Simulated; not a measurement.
# 2H-CrSe2 monolayer in a perpendicular field, part 2 of 2

What dipole does a perpendicular field induce in the 2H-CrSe2 monolayer, and does the gap follow? A positive field points along +c.

Plane-wave DFT, PBE-D3(BJ), built-in PAW (set soft_1); PAW set soft_1.

So far. Step 2 (Relaxing the slab): The lattice constant a goes from 3.210 to 3.173 Å.

## (3) Atoms held, field 0

A sawtooth potential applies the field, turning back in the middle of the vacuum. With the dipole correction the typed value is the field outside the slab. The induced dipole is small, so the SCF threshold is tight.

The cell differs from the one that the last finished run ended in (c 37.569 → 21.147 Å).

input.yaml reads:

```yaml
crystal:
  lattice:
    - [3.1732263209, 0.0, 0.0]
    - [-1.5866131605, 2.7480946059, 0.0]
    - [0.0, 0.0, 21.146977619]
  atoms:
    - { symbol: Se, position: [0.3333333333, 0.6666666667, 0.425592733] }
    - { symbol: Cr, position: [0.0, 0.0, 0.5] }
    - { symbol: Se, position: [0.3333333333, 0.6666666667, 0.574407267] }
kpoints:
  mp_grid: { grid: [18, 18, 1] }
  band_path:
    path: [[0, 0, 0], [0.5, 0, 0], [0.33333333, 0.33333333, 0], [0, 0, 0]]
    npoints: 16
hamiltonian:
  xc: pbe
  dispersion: d3bj
  pseudopotentials: { kind: paw, paw: { folder: soft_1 } }
scf:
  occupations: { method: fermi_dirac, width: 0.02585 }
  convergence: { dr2_threshold: 1.0e-10 }
efield:
  axis: 3
  dipole_correction: true
  ramp_position: 0.97
  ramp_width: 0.06
  amplitude: 0
output:
  dos: { projected: true, e_range: [-6, 5] }
  write_potential: true
  write_density: true
  volumetric_format: npy
  elf: true
```

The run is started by

```
dft run input.yaml --threads 2 --pin off --max-ram 3072MiB --backend cpu --events-out ev --progress --plain --runs-dir out
```

Numbers of over 12 decimals in the logs are rounded to 6 here.

The program printed:

```text
[...]
Crystal: 3 atoms, lattice volume = 184.409 Å³
Basis set: ecut = 420 eV, 3599 PW (Γ)
Bands: 28, of which v1, the nominal top of the filled ones, is band 23 counted from 1 (22 counted from 0)
Symmetry: 6 space group operations
k-points: 37 of 324 (time reversal used)
[...]
SCF iter   1: F=—  HF=-14320.757610 eV  |F-HF|=—  |Δ(HF+E_count)|=         —  Δρ=9.17e-2  dr2=1.82e1  ethr=3.10e-3  p=0.000 e·Å  D=3.27e-14 V/Å  ΔV_dip=-0.00 eV  dr2_dipole=1.12e-8  V_vac-E_F(+/−)=4.42/4.42 eV  ⟨swp⟩=10.1  Hψ=5282  notcnv=0
efield: sawtooth ramp at fractional position 0.9700 (set: `efield.ramp_position`, or a place that a band, a saddle search or an elastic batch's reference lends), width 0.0600; the density the first Hamiltonian is built on has a dipole p = 0.000 e·Å; the dipole correction subtracts the counter field D = 3.27e-14 V/Å, which shifts the + side's vacuum level by -0.00 eV against the − side's; the planar-averaged density in the ramp window peaks in size at 1.0e-5 e/Å³
[...]
SCF iter   2: F=—  HF=-14350.408472 eV  |F-HF|=—  |Δ(HF+E_count)|=    2.97e1  Δρ=3.47e-1  dr2=3.24e2  ethr=3.10e-3  p=-0.000 e·Å  D=-7.40e-5 V/Å  ΔV_dip=0.00 eV  dr2_dipole=1.29e-6  V_vac-E_F(+/−)=10.16/10.16 eV  ⟨swp⟩=4.3  Hψ=3576  notcnv=0  defer=29  recentre
[...]
SCF iter  14: F=-14318.275865 eV  HF=-14318.275865 eV  |F-HF|=3.58e-10  |Δ(HF+E_count)|=   2.16e-9  Δρ=1.39e-7  dr2=4.89e-11  ethr=1.00e-12  p=0.000 e·Å  D=1.87e-7 V/Å  ΔV_dip=-0.00 eV  dr2_dipole=6.46e-12  V_vac-E_F(+/−)=4.80/4.80 eV  ⟨swp⟩=8.8  Hψ=3345  notcnv=0
SCF 1 converged in 14 iterations: F = -14318.275865 eV  dr2 = 4.89e-11
[...]
NSCF: frozen V_eff on 49 k-points
efield: sawtooth ramp at fractional position 0.9700 (kept from the solve that this one continues, or follows in the run), width 0.0600; the density the first Hamiltonian is built on has a dipole p = 0.000 e·Å; the dipole correction subtracts the counter field D = 1.87e-7 V/Å, which shifts the + side's vacuum level by -0.00 eV against the − side's; the planar-averaged density in the ramp window peaks in size at 1.0e-5 e/Å³
WARN: The output density's exchange-correlation potential varies sharply where the density is thin. Do not read a vacuum level from v_tot or v_xc, or from such a field of the output density. On a cell that repeats whose density bears no net charge and no dipole along the vacuum's axis use v_es (v_loc + v_h of the components); under efield.dipole_correction with no amplitude use v_es + v_field, which holds any externa [...]
SCF converged after 14 iterations
Free energy (F): -14318.275865 eV
[...]
Internal energy: -14318.275865 eV  (E = F + TS)
E sigma→0 (E₀):  -14318.275865 eV
Fermi energy:    0.136799 eV
Dipole field:    D = -0.000003 V/Å  (p = -0.000003 e·Å, saw-weighted, corrected)
Work function:   Φ+ = 4.8009 eV   Φ− = 4.8008 eV
Levels:          The Fermi level and band energies are counted from a zero that moves with the ramp; work functions are not
[...]
--- Band table (eV; the first three rows and the last of 37) ---
  k-point 0: bands = [... 19 lower, -1.8903, -1.1301, -1.1301, -0.5323, 2.6648, 2.6648, 2.8022, 2.8022, ... 1 higher]
  k-point 1: bands = [... 19 lower, -1.8643, -1.1859, -1.1325, -0.5376, 2.4489, 2.5450, 2.6841, 2.7126, ... 1 higher]
  k-point 2: bands = [... 19 lower, -1.7885, -1.3394, -1.1793, -0.5638, 1.9890, 2.0032, 2.4719, 2.7331, ... 1 higher]
  k-point 36: bands = [... 19 lower, -3.8017, -3.6370, -1.9781, -0.2677, 0.5412, 1.4302, 1.6321, 3.0412, ... 1 higher]
```

Run time: 19 s. Hardware: 2 threads of Arm Neoverse V1, shared host; peak memory 0.51 GiB.

The column dr2 measures how far the density is from self-consistency, as an energy; F and HF (Harris–Foulkes) agree once it is small.

Numbers from this step:

```
dipole along the normal            : -3.44e-6 e·Å
gap along the path                 : 0.8089 eV
smallest direct gap along the path : 0.8089 eV
ionisation energy, upper face      : 5.205 eV
electron affinity, upper face      : 4.396 eV
gap, the smaller of path and mesh  : 0.8089 eV
```

Running mean over a fixed 2.8 Å (it still follows the layers) of the planar mean; the ramp of the sawtooth is left out. Electron's electrostatic potential energy less the Fermi level against z:

```csv
z (Å),electron's electrostatic potential energy less the Fermi level (eV)
3.0,4.80
3.5,4.80
4.0,4.80
4.5,4.80
5.0,4.80
5.5,4.79
6.0,4.74
6.5,4.53
7.0,3.65
7.5,2.07
8.0,0.407
8.5,-1.47
9.0,-3.69
9.5,-5.84
10.0,-6.70
10.5,-6.93
11.0,-6.77
11.5,-6.25
12.0,-4.38
12.5,-2.07
13.0,-0.134
13.5,1.61
14.0,3.21
14.5,4.38
15.0,4.71
15.5,4.78
16.0,4.80
16.5,4.80
17.0,4.80
17.5,4.80
18.0,4.80
```

The density of states has structure finer than the step of the table below, so its rows give means over 0.25 eV, whole bins alone (the curve runs from -6 to 2.38 eV). Peaks (eV: height): -5.200: 6.48, -4.020: 8.12, -2.060: 12.5, -1.730: 5.52, -0.900: 5.61, 0.860: 11.1, 1.390: 6.55.

Table of density of states by energy, zero at the Fermi level of the run, which the smearing sets inside the gap; means over each step:

```csv
energy (eV),density of states (states/eV a cell)
-5.75,1.70
-5.50,2.27
-5.25,3.31
-5.00,1.94
-4.75,0.768
-4.50,1.41
-4.25,3.09
-4.00,3.19
-3.75,1.61
-3.50,1.69
-3.25,1.89
-3.00,2.19
-2.75,2.82
-2.50,2.14
-2.25,1.65
-2.00,6.08
-1.75,3.79
-1.50,2.89
-1.25,1.37
-1.00,2.92
-0.75,3.82
-0.50,1.04
-0.25,0
0.00,0
0.25,0
0.50,1.14
0.75,6.15
1.00,4.05
1.25,3.10
1.50,4.12
1.75,2.02
2.00,1.48
2.25,1.19
```

Projected DOS per atom over height of the atomic layer and energy from the Fermi level. Layers: Se Cr Se from below.

Ten even steps from '_' (0.00 states/eV) to '@' (2.99 states/eV), each cell a mean:
```
......
..--..
::##::
..@@..
..@@..
______
______
__--__
..@@..
..::..
--==--
==**==
..::..
::--::
::::::
::..::
--..--
--::--
..__..
::..::
--..--
::..::
```
Columns: height of the atomic layer (Å) from 9 to 12.1; rows upwards: energy from the Fermi level (eV) from -5.96 to 2.32.

The electronic bands at the labelled points (eV, zero at the Fermi level of the run, which the smearing sets inside the gap):

```csv
point,band 20,band 21,band 22,band 23,band 24,band 25,band 26,band 27
Γ,-2.03,-1.27,-1.27,-0.67,2.53,2.53,2.67,2.67
halfway,-2.06,-1.83,-1.57,-1.00,0.91,1.46,1.48,2.73
M,-2.68,-2.07,-1.16,-1.05,0.63,0.87,2.51,2.79
halfway,-3.28,-2.96,-2.06,-0.61,0.60,1.10,1.76,2.71
K,-3.94,-3.77,-2.11,-0.40,0.40,1.29,1.50,2.90
halfway,-2.88,-2.06,-1.48,-0.91,0.79,1.08,1.26,2.60
Γ,-2.03,-1.27,-1.27,-0.67,2.53,2.53,2.67,2.67
```

Valence density in the ca plane at fractional y = 0.667, with atoms of Se within 0.2 Å of it. It is the smooth field of the valence electrons, not physical close to the nuclei.

Ten steps, logarithmic in the rise over the least value, from '0' (0 e/Å³) to '9' (35 e/Å³), each cell a mean:
```
00000000000000000000111111111000000000000000
00000000000000000000111111111000000000000000
00000000000000000011111111111110000000000000
00000000000000000123432111124421000000000000
00000000000000000137973111258952000000000000
00000000000000000138973111259952100000000000
00000000000000000124532111234431000000000000
00000000000000000011221111112210000000000000
```
Columns run along c (16.0 Å, from fractional 0.08 to 0.84 of the cell), rows up along a (3.2 Å). Atoms in or near the plane, at fractional coordinates: Se at (0.43, 0.33), Se at (0.57, 0.33).

ELF in the ca plane at fractional y = 0.667, with atoms of Se within 0.2 Å of it. It is the smooth field of the valence electrons, not physical close to the nuclei.

Ten even steps from '0' (0.00) to '9' (0.89), each cell a mean:
```
00000000000000000123432111134321000000000000
00000000000000000112332111123321000000000000
00000000000000013577775211477776421000000000
00000000000000258998777523787799863100000000
00000000000001479995247524762389986310000000
00000000000002479995147524752389986310000000
00000000000001368998677523776799974100000000
00000000000000024677776312577777531000000000
```
Columns run along c (16.0 Å, from fractional 0.08 to 0.84 of the cell), rows up along a (3.2 Å). Atoms in or near the plane, at fractional coordinates: Se at (0.43, 0.33), Se at (0.57, 0.33).

Electrostatic potential energy in the ca plane at fractional y = 0.667, with atoms of Se within 0.2 Å of it. With pseudopotentials it is smooth inside the atoms' cores, unlike the true potential.

Values in eV, 5 rows by 16 columns, each cell a mean:
```
  5   5   5   5   5   5   3   1  -6  -6   1   3   5   5   5   5
  5   5   5   5   5   5   1  -6  -4  -4  -6   1   5   5   5   5
  5   5   5   5   5   5  -7  -9  -6  -7  -9  -6   5   5   5   5
  5   5   5   5   5   5  -8  -3  -7  -8  -2  -7   5   5   5   5
  5   5   5   5   5   5  -2 -12  -4  -4 -12  -1   5   5   5   5
```
Columns run along c (16.0 Å, from fractional 0.08 to 0.84 of the cell; values clipped at the 3rd and 97th percentile), rows up along a (3.2 Å). Atoms in or near the plane, at fractional coordinates: Se at (0.43, 0.33), Se at (0.57, 0.33).

The gap is 0.81 eV, with the valence edge 5.21 eV and the conduction edge 4.40 eV under the upper vacuum level.

## (4) Single point, field 0.1 V/Å

Changes to input.yaml since step 3:

```diff
@@ -24,7 +24,6 @@
   dipole_correction: true
-  ramp_position: 0.97
-  ramp_width: 0.06
-  amplitude: 0
+  ramp_position: 0.948
+  ramp_width: 0.104
+  amplitude: 0.1
 output:
-  dos: { projected: true, e_range: [-6, 5] }
   write_potential: true
@@ -32,2 +31 @@
   volumetric_format: npy
-  elf: true
```

The program printed:

```text
[...]
Crystal: 3 atoms, lattice volume = 184.409 Å³
Basis set: ecut = 420 eV, 3599 PW (Γ)
Bands: 28, of which v1, the nominal top of the filled ones, is band 23 counted from 1 (22 counted from 0)
Symmetry: 6 space group operations
k-points: 37 of 324 (time reversal used)
[...]
k-point 0: bands = [... 19 lower, -1.8908, -1.1306, -1.1306, -0.5328, 2.6641, 2.6641, 2.8019, 2.8019, ... 1 higher]
  k-point 1: bands = [... 19 lower, -1.8648, -1.1863, -1.1330, -0.5380, 2.4479, 2.5448, 2.6826, 2.7131, ... 1 higher]
  k-point 2: bands = [... 19 lower, -1.7890, -1.3399, -1.1799, -0.5642, 1.9856, 2.0054, 2.4713, 2.7327, ... 1 higher]
  k-point 36: bands = [... 19 lower, -3.8021, -3.6375, -1.9786, -0.2682, 0.5407, 1.4297, 1.6316, 3.0407, ... 1 higher]
[key lines of the parts left out:]
SCF converged after 13 iterations
Free energy (F): -14318.277190 eV
Fermi energy:    0.136304 eV
Dipole field:    D = 0.025985 V/Å  (p = 0.026481 e·Å, saw-weighted, corrected)
```

Elapsed: 18 s, on 2 threads; peak memory 0.49 GiB; 37 s of CPU time.

The dipole is 0.0265 e·Å, and the gap 0.809 eV.

## (5) Single point, field -0.1 V/Å

Changes to input.yaml since step 4:

```diff
@@ -26,3 +26,3 @@
   ramp_width: 0.104
-  amplitude: 0.1
+  amplitude: -0.1
 output:
```

The program printed:

```text
[...]
Crystal: 3 atoms, lattice volume = 184.409 Å³
Basis set: ecut = 420 eV, 3599 PW (Γ)
Bands: 28, of which v1, the nominal top of the filled ones, is band 23 counted from 1 (22 counted from 0)
Symmetry: 6 space group operations
k-points: 37 of 324 (time reversal used)
[...]
k-point 0: bands = [... 19 lower, -1.8908, -1.1306, -1.1306, -0.5328, 2.6641, 2.6641, 2.8019, 2.8019, ... 1 higher]
  k-point 1: bands = [... 19 lower, -1.8648, -1.1863, -1.1330, -0.5380, 2.4479, 2.5448, 2.6826, 2.7131, ... 1 higher]
  k-point 2: bands = [... 19 lower, -1.7890, -1.3399, -1.1799, -0.5642, 1.9856, 2.0054, 2.4713, 2.7327, ... 1 higher]
  k-point 36: bands = [... 19 lower, -3.8021, -3.6375, -1.9786, -0.2682, 0.5407, 1.4297, 1.6316, 3.0407, ... 1 higher]
[key lines of the parts left out:]
SCF converged after 14 iterations
Free energy (F): -14318.277190 eV
Fermi energy:    0.136304 eV
Dipole field:    D = -0.025987 V/Å  (p = -0.026483 e·Å, saw-weighted, corrected)
```

Elapsed: 18 s, on 2 threads; peak memory 0.49 GiB; 37 s of CPU time.

The dipole is -0.0265 e·Å, and the gap 0.809 eV.

## (6) Response, atoms held

This step: plane-wave DFT, PBE-D3(BJ), built-in PAW (set soft_1); response to a field along the normal, atoms held; PAW set soft_1.

The dipoles give the slope, and the difference of two potentials shows where the field is screened.

This step gave:

```
equivalent conductor thickness p/(ε₀AE) : 5.495 Å
distance between the outer atoms        : 3.147 Å
```

Dipole of the cell against applied field:

```csv
applied field (V/Å),dipole of the cell (e·Å)
-0.1000,-0.0265
0.0000,-3.4e-6
0.1000,0.0265
```

Local field over the applied field, running mean. From the potentials at -0.1 and 0.1 V/Å; running mean over 2.5 Å. Table of local field over applied field by z:

```csv
z (Å),local field over applied field
4.5,0.998
5.0,0.994
5.5,0.984
6.0,0.957
6.5,0.893
7.0,0.772
7.5,0.608
8.0,0.433
8.5,0.262
9.0,0.131
9.5,0.0650
10.0,0.0399
10.5,0.0265
11.0,0.0345
11.5,0.0556
12.0,0.105
12.5,0.217
13.0,0.381
13.5,0.557
14.0,0.726
14.5,0.863
15.0,0.943
15.5,0.978
16.0,0.992
16.5,0.997
17.0,0.999
```

Electrons, planar mean, per unit field. The induced electron density by z:

```csv
z (Å),induced electron density (e/Å³ per V/Å)
4.5,8.3e-6
5.0,2.5e-5
5.5,7.4e-5
6.0,2.1e-4
6.5,5.5e-4
7.0,0.00135
7.5,0.00277
8.0,0.00349
8.5,0.00132
9.0,8.4e-4
9.5,5.0e-4
10.0,-7.6e-4
10.5,-7.0e-5
11.0,6.2e-4
11.5,-4.4e-5
12.0,-7.8e-4
12.5,-9.3e-4
13.0,-0.00309
13.5,-0.00320
14.0,-0.00171
14.5,-7.2e-4
15.0,-2.8e-4
15.5,-1.0e-4
16.0,-3.5e-5
16.5,-1.2e-5
17.0,-3.7e-6
```

The smaller of the gaps on the path and on the k-mesh, counted as 0 under 0.03 eV. The gap stays at 0.809 eV for applied field from -0.1 to 0.1 V/Å.

By hand: between -0.1 and 0.1 V/Å the dipole changes by 0.05296 e·Å, a slope of 0.2648 e·Å²/V. A perfect conductor of thickness t has p = ε₀AEt, so t = 180.95 × 0.2648 / 8.720 = 5.50 Å (e/ε₀ = 180.95 V·Å, A in Å²).

The induced dipole is that of a conductor 5.50 Å thick.

## (7) Outcome

```yaml
gap_without_field: 0.809 eV
ionisation_energy_upper_face: 5.21 eV
electron_affinity_upper_face: 4.40 eV
equivalent_conductor_thickness_atoms_held: 5.50 Å
```

What this shows: The induced dipole equals that of a perfect conductor 5.50 Å thick, while the outer atoms lie 3.15 Å apart; an out-of-plane ε follows only once a thickness t is chosen, by 1 − 1/ε = 5.50 Å / t. The gap stays within 0.01 eV of 0.81 eV over the fields run, up to 0.1 V/Å in size. Semilocal functionals give gaps that are too small, and excitons are not included. The main runs have no spin polarisation; a magnetic state could lie lower and would change these results. Spin-orbit coupling is left out.

[Logs are printed without paths, hosts, clocks, repeated set-up lines and the standing remarks that a program may print on its own settings, such as how far it seeks lower states.]

[Hosts, paths, dates, database ids (printed as entryN), source tags and the programs' standing remarks are cut or masked in the printed files.]

[Maps of the electrostatic potential energy from the program leave out the sawtooth potential of an applied field or a dipole correction, so their vacuum need not be flat; planar profiles and work functions include it.]

[The density of states shown here was stored with 400 of the rows of the run's finer table, so its peaks can read low, often by over a quarter, or be missed, and its means over a window can be off by a tenth or more.]
